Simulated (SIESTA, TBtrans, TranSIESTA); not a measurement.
**V chain with one Se atom in line: electron transport**

A study of how the conductance of V chain with one Se atom in line changes with the level of theory. The current runs along the third cell vector; the first and last atoms are layers of the leads.

Program: SIESTA 5.4.2, TranSIESTA 5.4.2 and TBtrans 5.4.2. Level of theory: PBE, numerical atomic orbitals (DZP), PseudoDojo norm-conserving files converted to PSML; other levels are named step by step, in the first sound run; inputs show where later runs differ. Results are calculated unless marked as measured.

## Step 1: Starting point

The cell holds 13 atoms: 12 V and 1 Se. Cell: a = 9.000 Å, b = 9.000 Å, c = 28.534 Å, α = 90.0°, β = 90.0°, γ = 90.0°. Regions: left electrode layer, 4 atoms (4 V); scattering region, 5 atoms (4 V and 1 Se); right electrode layer, 4 atoms (4 V). Vacuum lies along a and b. The structure's axis is c.

As a file:

```xyz
13
Lattice="9.0000 0.0000 0.0000 0.0000 9.0000 0.0000 0.0000 0.0000 28.5344" Properties=species:S:1:pos:R:3
V     4.5000    4.5000    1.1000
V     4.5000    4.5000    3.3000
V     4.5000    4.5000    5.5000
V     4.5000    4.5000    7.7000
V     4.5000    4.5000    9.9000
V     4.5000    4.5000   12.1000
Se    4.5000    4.5000   14.2672
V     4.5000    4.5000   16.4344
V     4.5000    4.5000   18.6344
V     4.5000    4.5000   20.8344
V     4.5000    4.5000   23.0344
V     4.5000    4.5000   25.2344
V     4.5000    4.5000   27.4344
```

## Step 2: One principal layer of the lead

The half-infinite leads enter through self-energies, which come from the Hamiltonian of one bulk principal layer. This run also gives the lead's Fermi level, to which the junction is matched.

File ELEC.fdf:

```
SystemLabel ELEC
NumberOfAtoms 4
NumberOfSpecies 2
%block ChemicalSpeciesLabel
  1 23 V
  2 34 Se
%endblock ChemicalSpeciesLabel
LatticeConstant 1.0 Ang
%block LatticeVectors
  9.000000 0.000000 0.000000
  0.000000 9.000000 0.000000
  0.000000 0.000000 8.800000
%endblock LatticeVectors
AtomicCoordinatesFormat Ang
%block AtomicCoordinatesAndAtomicSpecies
  4.500000 4.500000 1.100000 1
  4.500000 4.500000 3.300000 1
  4.500000 4.500000 5.500000 1
  4.500000 4.500000 7.700000 1
%endblock AtomicCoordinatesAndAtomicSpecies
%block DM.InitSpin
  1 2.00
  2 2.00
  3 2.00
  4 2.00
%endblock DM.InitSpin
XC.Functional GGA
XC.Authors PBE
PAO.BasisSize DZP
PAO.EnergyShift 0.01 Ry
PAO.SplitNorm 0.15
Mesh.Cutoff 300 Ry
ElectronicTemperature 300 K
Spin polarized
MaxSCFIterations 200
SCF.MustConverge true
SCF.DM.Tolerance 0.0001
SCF.H.Tolerance 0.001 eV
SCF.Mixer.Method Pulay
SCF.Mixer.Weight 0.05
SCF.Mixer.History 10
WriteMullikenPop 1
%block kgrid.MonkhorstPack
  1 0 0 0.0
  0 1 0 0.0
  0 0 36 0.0
%endblock kgrid.MonkhorstPack
Diag.ParallelOverK true
TS.HS.Save true
TS.DE.Save true
```

Run with:

```
OMP_NUM_THREADS=1 mpirun -n 4 siesta ELEC.fdf > dzp.lead.out
```

Output:

```text
[set-up: chosen lines alone; mixer, timer, moment and ruler lines and repeats of a warning are left out throughout]
                           *  WELCOME TO SIESTA  *
reinit: Reading from file ELEC.fdf
reinit: System Label: ELEC
Semicore shell(s) with  8 electrons included in the valence for V
Semicore shell(s) with 10 electrons included in the valence for Se
%block PAO.Basis                 # Define Basis set
# WARNING: This information might be incomplete!
V                     5                    # Species label, number of l-shells
 n=3   0   1                         # n, l, Nzeta
   2.705
   1.000
 n=4   0   2                         # n, l, Nzeta
   7.341      5.463
   1.000      1.000
 n=3   1   1                         # n, l, Nzeta
   3.021
   1.000
 n=4   1   1                         # n, l, Nzeta
   7.341
   1.000
 n=3   2   2                         # n, l, Nzeta
   4.839      3.154
   1.000      1.000
Se                    4                    # Species label, number of l-shells
 n=4   0   2                         # n, l, Nzeta
   4.566      3.195
   1.000      1.000
 n=4   1   2                         # n, l, Nzeta
   5.831      4.139
   1.000      1.000
 n=3   2   1                         # n, l, Nzeta
   2.360
   1.000
 n=4   2   1                         # n, l, Nzeta
   5.831
   1.000
%endblock PAO.Basis
siesta: System type = chain
initatomlists: Number of atoms, orbitals, and projectors:      4    76    72
redata: Spin configuration                          = collinear
redata: Mesh Cutoff                                 =   300.0000 Ry
redata: Max. number of SCF Iter                     =      200
Total number of electrons:    52.000000
siesta: k-grid: Number of k-points = 19
Attempting to read DM from file... Failed...
InitMesh: MESH = 96 x 96 x 96 = 884736
InitMesh: Mesh cutoff (required, used) =   300.000   314.456 Ry
[...]
iscf     Eharris(eV)        E_KS(eV)     FreeEng(eV)     dDmax    Ef(eV) dHmax(eV)
   scf:    1    -7998.170414    -8011.143955    -8011.164760  0.601361 -3.549954  1.447752
   scf:    2    -8011.361613    -8011.253604    -8011.274104  0.012416 -3.533213  1.400092
   scf:    3    -8012.365434    -8011.869096    -8011.890049  0.115426 -3.369825  0.951886
   scf:    4    -8012.024270    -8011.952534    -8011.973908  0.026063 -3.194341  0.315984
   scf:    5    -8011.967876    -8011.968506    -8011.990332  0.041683 -3.036064  0.350203
   scf:    6    -8012.000979    -8011.986199    -8012.007541  0.020392 -3.033743  0.193244
   scf:    7    -8011.985877    -8011.986488    -8012.008042  0.004731 -3.049730  0.077225
   scf:    8    -8011.990415    -8011.988410    -8012.009995  0.007251 -3.045000  0.128102
   scf:    9    -8011.983988    -8011.987579    -8012.009267  0.007418 -3.098680  0.158938
   scf:   10    -8011.988971    -8011.988294    -8012.009977  0.001674 -3.092957  0.125852
   scf:   11    -8011.989779    -8011.989527    -8012.011076  0.008644 -3.062349  0.046929
   scf:   12    -8011.989609    -8011.989570    -8012.011131  0.000459 -3.064286  0.036489
   scf:   13    -8011.989589    -8011.989572    -8012.011133  0.000843 -3.066597  0.035493
   scf:   14    -8011.989653    -8011.989616    -8012.011187  0.000424 -3.069218  0.020705
   scf:   15    -8011.989634    -8011.989626    -8012.011202  0.000184 -3.070388  0.013944
   scf:   16    -8011.989635    -8011.989632    -8012.011215  0.000342 -3.072495  0.002686
   scf:   17    -8011.989633    -8011.989632    -8012.011215  0.000171 -3.073063  0.000723
   scf:   18    -8011.989631    -8011.989632    -8012.011215  0.000089 -3.072987  0.000298
SCF Convergence by DM+H criterion
max |DM_out - DM_in|         :     0.0000892957
max |H_out - H_in|      (eV) :     0.0002981728
SCF cycle converged after 18 iterations
[...]
siesta: E_KS(eV) =            -8011.9896
[...]
Max    0.000000    constrained
[...]
siesta: Final energy (eV):
siesta:  Band Struct. =   -1589.625853
siesta:       Kinetic =    3408.343723
siesta:       Hartree =    6446.476584
siesta:         Edftu =       0.000000
siesta:       Eso     =       0.000000
siesta:    Ext. field =       0.000000
siesta:         Exch. =   -1173.762266
siesta:         Corr. =     -71.681546
siesta:     Bulk bias =       0.000000
siesta:   Exch.-corr. =   -1245.443812
siesta:  Ion-electron =  -16634.969534
siesta:       Ion-ion =      13.603406
siesta:       Ekinion =       0.000000
siesta: D3 dispersion =       0.000000
siesta:         Total =   -8011.989632
siesta:         Fermi =      -3.072987
[...]
WARNING: BASIS_ENTHALPY and BASIS_HARRIS_ENTHALPY files are deprecated. They will be removed in future releases.
[...]
Mulliken Atomic Populations:
Atom #   charge [q] valence [e]      Sz [e]  Species
     1     0.000000   13.000000    1.632917  V
     2    -0.000000   13.000000    1.632918  V
     3     0.000000   13.000000    1.632917  V
     4    -0.000000   13.000000    1.632918  V
-------------------------------------------
 Total    -0.000000                6.531672
[...]
Job completed
Job completed
```

Elapsed: 6.2 s, on 4 MPI ranks of Arm Neoverse V2, shared host; peak memory 0.85 GiB.

Numbers from this step:

```yaml
free_energy: -8012.0112 eV
fermi_energy: -3.073 eV
orbitals: 76
largest_coupling_past_the_next_principal_layer: 0 eV
```

SIESTA lists orbital radii in bohr. The longest on the lead's atoms, 7.34 bohr, is 3.88 Å, so two such orbitals overlap up to 7.77 Å; the nearest atoms of layers two apart are 11.00 Å apart. The projectors of the pseudopotentials let the Hamiltonian reach a little farther than the overlap.

The open system couples each principal layer to its neighbours alone. The stored Hamiltonian has no element past the next layer.

## Step 3: Self-consistent junction, 0 V, case PBE, DZP

This step: PBE, numerical atomic orbitals (DZP), PseudoDojo norm-conserving files converted to PSML; open system by non-equilibrium Green functions (TranSIESTA 5.4.2).

The scattering region is made self-consistent with the leads attached; the density comes from a contour in the complex plane, and the charge is free to flow in or out.

File DEV.fdf:

```
SystemLabel DEV
NumberOfAtoms 13
NumberOfSpecies 2
%block ChemicalSpeciesLabel
  1 23 V
  2 34 Se
%endblock ChemicalSpeciesLabel
LatticeConstant 1.0 Ang
%block LatticeVectors
  9.000000 0.000000 0.000000
  0.000000 9.000000 0.000000
  0.000000 0.000000 28.534400
%endblock LatticeVectors
AtomicCoordinatesFormat Ang
%block AtomicCoordinatesAndAtomicSpecies
  4.500000 4.500000 1.100000 1
  4.500000 4.500000 3.300000 1
  4.500000 4.500000 5.500000 1
  4.500000 4.500000 7.700000 1
  4.500000 4.500000 9.900000 1
  4.500000 4.500000 12.100000 1
  4.500000 4.500000 14.267200 2
  4.500000 4.500000 16.434400 1
  4.500000 4.500000 18.634400 1
  4.500000 4.500000 20.834400 1
  4.500000 4.500000 23.034400 1
  4.500000 4.500000 25.234400 1
  4.500000 4.500000 27.434400 1
%endblock AtomicCoordinatesAndAtomicSpecies
%block DM.InitSpin
  1 2.00
  2 2.00
  3 2.00
  4 2.00
  5 2.00
  6 2.00
  8 2.00
  9 2.00
  10 2.00
  11 2.00
  12 2.00
  13 2.00
%endblock DM.InitSpin
XC.Functional GGA
XC.Authors PBE
PAO.BasisSize DZP
PAO.EnergyShift 0.01 Ry
PAO.SplitNorm 0.15
Mesh.Cutoff 300 Ry
ElectronicTemperature 300 K
Spin polarized
MaxSCFIterations 200
SCF.MustConverge true
SCF.DM.Tolerance 0.002
SCF.H.Tolerance 0.03 eV
TS.SCF.DM.Tolerance 0.0001
TS.SCF.H.Tolerance 2.205e-04 Ry
SCF.Mixer.Method Pulay
SCF.Mixer.Weight 0.05
SCF.Mixer.History 10
WriteMullikenPop 1
%block kgrid.MonkhorstPack
  1 0 0 0.0
  0 1 0 0.0
  0 0 6 0.0
%endblock kgrid.MonkhorstPack
%block TS.Elecs
  Left
  Right
%endblock TS.Elecs
%block TS.Elec.Left
  HS ELEC.TSHS
  DM-init bulk
  chemical-potential Left
  semi-inf-direction -A3
  electrode-position 1
  bulk true
  Eta 0.0001 eV
  Out-of-core true
  tbt.Out-of-core false
%endblock TS.Elec.Left
%block TS.Elec.Right
  HS ELEC.TSHS
  DM-init bulk
  chemical-potential Right
  semi-inf-direction +A3
  electrode-position end -1
  bulk true
  Eta 0.0001 eV
  Out-of-core true
  tbt.Out-of-core false
%endblock TS.Elec.Right
%block TS.ChemPots
  Left
  Right
%endblock TS.ChemPots
%block TS.ChemPot.Left
  mu V/2
  contour.eq
    begin
      C-Left
      T-Left
    end
%endblock TS.ChemPot.Left
%block TS.Contour.C-Left
  part circle
  from -90.0 eV + V/2 to -10 kT + V/2
  points 40
  method g-legendre
%endblock TS.Contour.C-Left
%block TS.Contour.T-Left
  part tail
  from prev to inf
  points 10
  method g-fermi
%endblock TS.Contour.T-Left
%block TS.ChemPot.Right
  mu -V/2
  contour.eq
    begin
      C-Right
      T-Right
    end
%endblock TS.ChemPot.Right
%block TS.Contour.C-Right
  part circle
  from -90.0 eV - V/2 to -10 kT - V/2
  points 40
  method g-legendre
%endblock TS.Contour.C-Right
%block TS.Contour.T-Right
  part tail
  from prev to inf
  points 10
  method g-fermi
%endblock TS.Contour.T-Right
TS.Elecs.Neglect.Principal true
TS.Contours.Eq.Pole 2.5 eV
%block TS.Contours.nEq
  neq
%endblock TS.Contours.nEq
%block TS.Contour.nEq.neq
  part line
  from -|V|/2 - 5 kT to |V|/2 + 5 kT
  delta 0.02 eV
  method mid-rule
%endblock TS.Contour.nEq.neq
SaveElectrostaticPotential true
DM.UseSaveDM true
SolutionMethod transiesta
TS.Voltage 0 eV
TS.SCF.dQ.Converge false
TS.Contours.nEq.Eta 0.005 eV
```

Run with:

```
OMP_NUM_THREADS=1 mpirun -n 4 siesta DEV.fdf > dzp.scf0.out
```

Output:

```text
[set-up: chosen lines alone; mixer, timer, moment and ruler lines and repeats of a warning are left out throughout]
                           *  WELCOME TO SIESTA  *
reinit: Reading from file DEV.fdf
reinit: System Label: DEV
Semicore shell(s) with  8 electrons included in the valence for V
Semicore shell(s) with 10 electrons included in the valence for Se
# WARNING: This information might be incomplete!
siesta: System type = chain
initatomlists: Number of atoms, orbitals, and projectors:     13   246   234
redata: Spin configuration                          = collinear
redata: Mesh Cutoff                                 =   300.0000 Ry
redata: Max. number of SCF Iter                     =      200
Total number of electrons:   172.000000
siesta: k-grid: Number of k-points = 4
ts: Voltage                                         =    0.0000 Volts
ts: Electronic temperature                          =  300.000000 K
ts: Solution method                                 =    BTD
ts:           >> Electrodes <<
ts: >> Left
ts:   Semi-infinite direction for electrode         = negative wrt. E3
ts:   Chemical shift                                =    0.000000 eV
ts:   Electronic temperature                        =  300.000000 K
ts:   Bulk H, S in electrode region                 =    T
ts: >> Right
ts:   Semi-infinite direction for electrode         = positive wrt. E3
ts:   Chemical shift                                =    0.000000 eV
ts:   Electronic temperature                        =  300.000000 K
ts:   Bulk H, S in electrode region                 =    T
ts:            >> Residual contour <<
ts:    Number of poles                              =   16
ts:          >> Equilibrium contour <<
 Left principal cell is perfect!
 Right principal cell is perfect!
Attempting to read DM, EDM from TSDE file... Failed...
Attempting to read DM from file... Failed...
transiesta: Initialization run using siesta
InitMesh: MESH = 96 x 96 x 300 = 2764800
InitMesh: Mesh cutoff (required, used) =   300.000   305.497 Ry
[...]
iscf     Eharris(eV)        E_KS(eV)     FreeEng(eV)     dDmax    Ef(eV) dHmax(eV)
   scf:    1   -27237.026715   -27312.969859   -27313.016551  0.687819 -3.499341 25.728654
   scf:    2   -26972.166506   -27236.387714   -27236.429489  0.897826 -3.717919 58.164744
   scf:    3   -27348.886941   -27326.250694   -27326.297063  0.295554 -3.567902 10.886166
   scf:    4   -27333.025711   -27332.050337   -27332.100996  0.181827 -3.570499  5.028146
   scf:    5   -27332.894783   -27332.496312   -27332.552430  0.019684 -3.561470  4.055607
   scf:    6   -27333.873878   -27333.234114   -27333.304440  0.053734 -3.534705  3.006697
   scf:    7   -27334.435679   -27333.930653   -27334.012687  0.096609 -3.487548  2.336222
   scf:    8   -27329.411876   -27332.635786   -27332.709684  0.117270 -3.419206  3.311113
   scf:    9   -27331.542916   -27333.806319   -27333.879076  0.179671 -3.433812  2.990317
   scf:   10   -27335.129269   -27334.662445   -27334.744806  0.067714 -3.250375  0.827750
   scf:   11   -27330.966136   -27333.325549   -27333.396232  0.101615 -3.240726  3.064226
   scf:   12   -27334.376621   -27333.892075   -27333.965280  0.019358 -3.234616  2.713923
[... 50 further cycles ...]
ts-scf:   20   -34189.452235   -34189.382034   -34189.382034  0.007422 -3.187319  0.050598
ts-q:         D        E1        C1        E2        C2         dQ    Qup-Qdn
ts-q:    67.365    50.966     0.809    50.966     0.809 -0.509E-01  0.194E+02
ts-scf:   21   -34189.278193   -34189.330020   -34189.330020  0.007081 -3.187319  0.044783
ts-q:    67.382    50.966     0.807    50.966     0.807 -0.370E-01  0.194E+02
ts-scf:   22   -34189.641101   -34189.485343   -34189.485343  0.005859 -3.187319  0.049256
ts-q:    67.381    50.966     0.807    50.966     0.807 -0.388E-01  0.194E+02
ts-scf:   23   -34189.443682   -34189.464559   -34189.464559  0.000287 -3.187319  0.039154
ts-q:    67.390    50.966     0.798    50.966     0.798 -0.478E-01  0.194E+02
ts-scf:   24   -34189.169608   -34189.317361   -34189.317361  0.003717 -3.187319  0.013346
ts-q:    67.392    50.966     0.798    50.966     0.798 -0.462E-01  0.194E+02
ts-scf:   25   -34189.365134   -34189.341202   -34189.341202  0.000468 -3.187319  0.006581
ts-q:    67.391    50.966     0.799    50.966     0.799 -0.451E-01  0.194E+02
ts-scf:   26   -34189.398045   -34189.369594   -34189.369594  0.000810 -3.187319  0.013889
ts-q:    67.390    50.966     0.798    50.966     0.798 -0.479E-01  0.194E+02
ts-scf:   27   -34189.286451   -34189.328112   -34189.328112  0.000454 -3.187319  0.006441
ts-q:    67.390    50.966     0.799    50.966     0.799 -0.469E-01  0.194E+02
ts-scf:   28   -34189.346524   -34189.337290   -34189.337290  0.000297 -3.187319  0.002237
ts-q:    67.389    50.966     0.799    50.966     0.799 -0.469E-01  0.194E+02
ts-scf:   29   -34189.333498   -34189.335395   -34189.335395  0.000137 -3.187319  0.002300
ts-q:    67.389    50.966     0.799    50.966     0.799 -0.471E-01  0.194E+02
ts-scf:   30   -34189.347177   -34189.341291   -34189.341291  0.000127 -3.187319  0.002413
ts-q:    67.389    50.966     0.799    50.966     0.799 -0.470E-01  0.194E+02
ts-scf:   31   -34189.348929   -34189.345107   -34189.345107  0.000045 -3.187319  0.001144
SCF Convergence by DM+H criterion
max |DM_out - DM_in|         :     0.0000449686
max |H_out - H_in|      (eV) :     0.0011438683
     Q(TS) - Q(dev)          :    -0.0469923391
SCF cycle converged after 31 iterations
[...]
siesta: E_KS(eV) =           -27332.4017
[...]
Max    4.557561    constrained
[...]
Max    4.557561    constrained
[...]
transiesta: Charge distribution, target =    172.00000
Total charge                  [Q]  :     95.67236     76.28065    171.95301
Device                        [D]  :     37.19464     30.19429
Left                          [E1] :    28.70102     22.26520
Left                 / device [C1] :     0.25543      0.54350
Right                         [E2] :    28.70102     22.26520
Right                / device [C2] :     0.25543      0.54350
Other                         [O]  :      0.56482      0.46897
Excess charge                [dQ]  : -4.69923E-02
[...]
siesta: Final energy (eV):
siesta:  Band Struct. =   -5355.326080
siesta:       Kinetic =   12385.343018
siesta:       Hartree =   21895.780598
siesta:         Edftu =       0.000000
siesta:       Eso     =       0.000000
siesta:    Ext. field =       0.000000
siesta:         Exch. =   -4152.598243
siesta:         Corr. =    -248.513627
siesta:     Bulk bias =       0.000000
siesta:   Exch.-corr. =   -4401.111870
siesta:  Ion-electron =  -57294.193767
siesta:       Ion-ion =      81.780367
siesta:       Ekinion =       0.000000
siesta: D3 dispersion =       0.000000
siesta:         Total =  -27332.401654
ts:         E-dN  =       0.000000
ts:     Band Stru =   -2169.416396
ts:       Kinetic =    5579.246869
ts:      Ion-elec =  -57345.041071
ts:         Total =  -34189.345107
siesta:         Fermi =      -3.187319
siesta: Atomic forces (eV/Ang):
siesta:      1    0.000000   -0.000000    0.008531
siesta:      2    0.000000    0.000000    0.026778
siesta:      3    0.000000   -0.000000   -0.901599
siesta:      4   -0.000000    0.000000   -1.852145
siesta:      5    0.000000    0.000000    2.635546
siesta:      6    0.000000   -0.000000   -4.557561
siesta:      7    0.000000    0.000000   -0.000009
siesta:      8   -0.000000   -0.000000    4.557509
siesta:      9   -0.000000    0.000000   -2.635476
siesta:     10    0.000000   -0.000000    1.852127
siesta:     11    0.000000   -0.000000    0.901598
siesta:     12    0.000000    0.000000   -0.026773
siesta:     13   -0.000000   -0.000000   -0.008527
siesta: ----------------------------------------
siesta:    Tot    0.000000   -0.000000    0.000000
[...]
WARNING: BASIS_ENTHALPY and BASIS_HARRIS_ENTHALPY files are deprecated. They will be removed in future releases.
[...]
Mulliken Atomic Populations:
Atom #   charge [q] valence [e]      Sz [e]  Species
     1     0.000000   13.000000    1.632917  V
     2     0.000015   12.999985    1.632926  V
     3     0.017540   12.982460    1.616564  V
     4     0.099872   12.900128    1.457306  V
     5    -0.096500   13.096500    0.248508  V
     6     0.003553   12.996447    3.173861  V
     7    -0.001959   16.001959   -0.132457  Se
     8     0.003540   12.996460    3.173870  V
     9    -0.096497   13.096497    0.248507  V
    10     0.099872   12.900128    1.457306  V
    11     0.017540   12.982460    1.616566  V
    12     0.000015   12.999985    1.632925  V
    13    -0.000000   13.000000    1.632918  V
-------------------------------------------
 Total     0.046992               19.391717
[...]
dhscf: Vacuum level (max, mean) =    0.265192   -0.127882 eV
[...]
Job completed
Job completed
```

The job ended after 68 s (4 MPI ranks; peak memory 1.2 GiB).

This step gave:

- orbitals: 246
- excess charge of the open region: -0.047 e

Mulliken moment by atom:

```tsv
atom	Mulliken moment (μB)
V1	1.63
V2	1.63
V3	1.62
V4	1.46
V5	0.25
V6	3.17
Se7	-0.13
V8	3.17
V9	0.25
V10	1.46
V11	1.62
V12	1.63
V13	1.63
```

The open region is not held to a fixed charge; it ends 0.047 electron under neutrality, which can shift levels. The largest force on an atom between the electrode layers and over 3 Å from them is 4.6 eV/Å, so this geometry lies far from its minimum at this level.

(Continued in part 2 of 3.)

[Logs are printed without paths, hosts, clocks, repeated set-up lines and the standing remarks that a program may print on its own settings, such as how far it seeks lower states.]

[Hosts, paths, dates, database ids (printed as entryN), source tags and the programs' standing remarks are cut or masked in the printed files.]

[The hand estimate by Mott's formula is printed only where it lies within 25 % of the full integral.]
